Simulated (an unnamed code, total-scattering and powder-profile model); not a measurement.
# Zn3Pb: what the settings do to G(r)

Space group P6_3/mmc (no. 194), a = 6.6349 Å, c = 4.1623 Å.

```csv
site,atom,x,y,z
2d,Pb,1/3,2/3,3/4
6h,Zn,0.1379,0.2758,1/4
```

A made-up structure: cell and coordinates come from a r2SCAN relaxation of a made-up starting structure.

G(r) = 4πr[ρ(r) − ρ₀] is calculated in real space: each pair gives a Gaussian of variance (Ui + Uj)(1 − δ₂/r² + Qbroad²r²) and weight bi bj/⟨b⟩², damped by exp(−(Qdamp r)²/2) and cut at Qmax. Base settings: neutron weights, Uiso Pb 0.0038, Zn 0.0055 Å², Qmax 35 Å⁻¹, Qdamp 0.01 Å⁻¹, Qbroad 0.01 Å⁻¹, δ₂ 2 Å², r up to 10.0 Å.

Maxima of clear prominence from the shortest distance on (24 at most), r in Å (G in Å⁻²): 2.64 (2.9), 3.06 (3.7), 3.33 (2.9), 3.84 (-0.4), 4.35 (0.8), 4.69 (-1.1), 5.30 (8.1), 5.72 (2.2), 6.64 (2.7), 7.31 (4.3), 7.86 (6.6), 8.29 (0.1), 8.94 (2.5), 9.40 (2.7), 9.94 (2.0).

Change: Qmax to 8.

Maxima: 3.17 (1.8), 4.25 (0.6), 5.35 (3.7), 7.37 (1.4), 8.00 (1.3), 9.08 (1.6), 9.81 (0.4). Against the base, the maximum at 2.64 Å is no longer clear, the r.m.s. of G beyond 7.0 Å goes from 2.42 to 1.35, the largest change of G is -5.5 Å⁻², at 7.8 Å and the ripple well below the shortest distance goes from 0.00 to 0.14. Qmax sets the resolution: a lower cut widens all peaks alike and adds ripples of period 2π/Qmax.

Change: the radiation to x-rays.

Maxima: 2.64 (1.4), 3.06 (4.2), 3.33 (3.4), 4.35 (3.5), 5.30 (9.1), 5.72 (0.2), 6.64 (3.9), 7.32 (6.0), 7.86 (9.4), 8.30 (-1.1), 8.95 (3.1), 9.43 (2.4), 9.92 (3.2). Against the base, the maximum nearest 2.64 Å goes from 2.9 to 1.4 Å⁻² (shells may merge or split there), the r.m.s. of G beyond 7.0 Å goes from 2.42 to 3.11 and the largest change of G is +2.8 Å⁻², at 7.9 Å. Distances stay, weights change with bi bj.

Change: Qdamp to 0.12.

Maxima: 2.64 (2.8), 3.06 (3.4), 3.33 (2.7), 3.84 (-0.3), 4.35 (0.7), 4.69 (-0.9), 5.30 (6.6), 5.72 (1.7), 6.64 (2.0), 7.31 (3.0), 7.86 (4.2), 8.29 (0.1), 8.94 (1.4), 9.39 (1.5). Against the base, the maximum nearest 2.64 Å goes from 2.9 to 2.8 Å⁻² (shells may merge or split there), the r.m.s. of G beyond 7.0 Å goes from 2.42 to 1.49 and the largest change of G is -2.3 Å⁻², at 7.8 Å. Qdamp scales G by exp(−(Qdamp r)²/2), so it lowers the near peaks least.

Change: δ₂ to 0.

Maxima: 2.65 (2.4), 3.06 (3.1), 3.33 (2.5), 3.84 (-0.5), 4.34 (0.7), 4.69 (-1.2), 5.30 (7.8), 5.72 (2.0), 6.64 (2.6), 7.31 (4.3), 7.86 (6.4), 8.29 (0.1), 8.94 (2.5), 9.40 (2.7), 9.94 (2.0). Against the base, the maximum nearest 2.64 Å goes from 2.9 to 2.4 Å⁻² (shells may merge or split there), the r.m.s. of G beyond 7.0 Å goes from 2.42 to 2.38 and the largest change of G is -0.6 Å⁻², at 3.0 Å. δ₂ narrows mostly the nearest peaks, as correlated motion does.

**Question.** One more setting was changed from the base, and the maxima became 2.63 (2.4), 3.14 (2.7), 3.87 (-0.3), 4.30 (0.8), 4.77 (-1.0), 5.30 (6.9), 5.76 (1.7), 6.18 (-2.4), 6.63 (2.6), 7.31 (4.0), 7.85 (5.8), 8.32 (-0.1), 8.97 (1.8), 9.41 (3.5). Which, and how?

Against the base, the maximum nearest 2.64 Å goes from 2.9 to 2.4 Å⁻² (shells may merge or split there), the r.m.s. of G beyond 7.0 Å goes from 2.42 to 2.38, the largest change of G is +1.5 Å⁻², at 3.2 Å and the ripple well below the shortest distance goes from 0.00 to 0.10. The change: Qmax to 16. Qmax sets the resolution: a lower cut widens all peaks alike and adds ripples of period 2π/Qmax.

Measured cost of a run of the study that this comes from (unnamed code, cell relaxation, r2SCAN, Zn3Pb, 8 atoms, k-mesh 5×5×6, cutoff 500 eV): 61 s on 4 threads of AMD EPYC 7R13 (Zen 3), shared host.

[Logs are printed without paths, hosts, clocks, repeated set-up lines and the standing remarks that a program may print on its own settings, such as how far it seeks lower states.]

[A formula made up here can match a known compound.]
